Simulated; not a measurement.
**Simulated STM of W2NOS MXene, 2 layers, AB**

Aim: Tersoff-Hamann images and vacuum spectra of W2NOS MXene, 2 layers, AB.

Calculated with an electronic-structure code; plane-wave DFT, r2SCAN-D4, built-in PAW, in the first sound run; inputs show where later runs differ.

**1. The structure**

The cell holds 10 atoms: 2 S, 4 W, 2 N and 2 O. Cell: a = 3.054 Å, b = 3.054 Å, c = 58.384 Å, α = 90.0°, β = 90.0°, γ = 120.0°. Vacuum lies along c.

**2. Relaxing the slab**

The starting cell is a guess, so the in-plane lattice and the atoms are relaxed first, with the slab cut off from its images along the normal.

File input.yaml:

```yaml
crystal:
  lattice:
    - [3.053908, 0.0, 0.0]
    - [-1.526954, 2.6447619088, 0.0]
    - [0.0, 0.0, 58.3842227452]
  atoms:
    - { symbol: S, position: [0.3333333333, 0.6666666667, 0.3828088985] }
    - { symbol: W, position: [0.6666666667, 0.3333333333, 0.4133584893], spin: 1.0 }
    - { symbol: "N", position: [0.0, 0.0, 0.4339974681] }
    - { symbol: W, position: [0.3333333333, 0.6666666667, 0.4546364469], spin: 1.0 }
    - { symbol: O, position: [0.6666666667, 0.3333333333, 0.4747363255] }
    - { symbol: S, position: [0.6666666667, 0.3333333333, 0.5252636745] }
    - { symbol: W, position: [0.0, 0.0, 0.5558132653], spin: -1.0 }
    - { symbol: "N", position: [0.3333333333, 0.6666666667, 0.5764522441] }
    - { symbol: W, position: [0.6666666667, 0.3333333333, 0.5970912229], spin: -1.0 }
    - { symbol: O, position: [0.0, 0.0, 0.6171911015] }
  periodic: [true, true, false]
magnetization:
  spin_polarized: true
kpoints:
  mp_grid: { grid: [10, 10, 1] }
hamiltonian:
  xc: r2scan
  dispersion: d4
scf:
  occupations: { method: fermi_dirac, width: 0.05 }
  convergence: { dr2_threshold: 1.0e-09 }
relax:
  f_tol: 0.015
  max_steps: 90
  cell: {}
output:
  write_potential: true
  write_density: true
  volumetric_format: npy
```

Launch:

```sh
dft run input.yaml --threads 4 --pin off --max-ram 12288MiB --backend cpu --events-out ev --progress --plain --runs-dir out
```

Then come: band densities for the images; varying the input. Settings of the main run: cutoff 500 eV, 24×24×1 k-mesh, Fermi-Dirac occupations, smearing width 0.05 eV, surface W2NOS MXene, 2 layers, AB, biases (-1, -1.5, -2.5, 1, 1.5, 2.5) V, heights (3.5) Å.

What does the calculation give for the filled states, sample bias -1 V, setpoint the mean density at 3.5 Å; filled states, sample bias -2.5 V, setpoint the mean density at 3.5 Å; empty states, sample bias +1 V, setpoint the mean density at 3.5 Å; and empty states, sample bias +1.5 V, setpoint the mean density at 3.5 Å?

The bright spots lie over O in the filled states and over O in the empty states, with corrugations from 0.082 to 0.12 Å. Between 3 and 5 Å the density falls as exp(−2κz) with κ from 1.27 to 1.47 Å⁻¹, so the current drops by a factor of 13 to 19 per ångström. The Tersoff-Hamann model takes an s-wave tip and leaves out forces between tip and sample.

```
work function                                                         : 6.01 eV
filled states, sample bias -1 V, setpoint the mean density at 3.5 Å   : corrugation 0.082 Å, highest over O
filled states, sample bias -1.5 V, setpoint the mean density at 3.5 Å : corrugation 0.11 Å, highest over O
filled states, sample bias -2.5 V, setpoint the mean density at 3.5 Å : corrugation 0.12 Å, highest over O
empty states, sample bias +1 V, setpoint the mean density at 3.5 Å    : corrugation 0.12 Å, highest over O
empty states, sample bias +1.5 V, setpoint the mean density at 3.5 Å  : corrugation 0.12 Å, highest over O
empty states, sample bias +2.5 V, setpoint the mean density at 3.5 Å  : corrugation 0.11 Å, highest over O
```

The first relaxation ran with spin and lost its moment, and the later runs have none; other magnetic states were not tried. Spin-orbit coupling is left out, which matters for the bands of elements this heavy. The MXene's terminations sit over the metal atoms of its far layer; the site over carbon or nitrogen, which some compounds prefer, was not run.

Wall times in the study that this comes from, which may hold more runs than are used here (W2SNO, 10 atoms, cutoff 500 eV), all on 4 threads of Arm Neoverse V1, shared host:

| run | level | k-mesh | wall time |
| --- | --- | --- | --- |
| cell relaxation | r2SCAN-D4, spin-polarised | 10×10×1 | 15 min |
| SCF and DOS | r2SCAN-D4 | 24×24×1 | 100 s |
| SCF (altered settings) | r2SCAN-D4 | 6×6×1 | 14 s |
| SCF (altered settings) | r2SCAN-D4 | 24×24×1 | 99 s |

[Logs are printed without paths, hosts, clocks, repeated set-up lines and the standing remarks that a program may print on its own settings, such as how far it seeks lower states.]

[Hosts, paths, dates, database ids (printed as entryN), source tags and the programs' standing remarks are cut or masked in the printed files.]
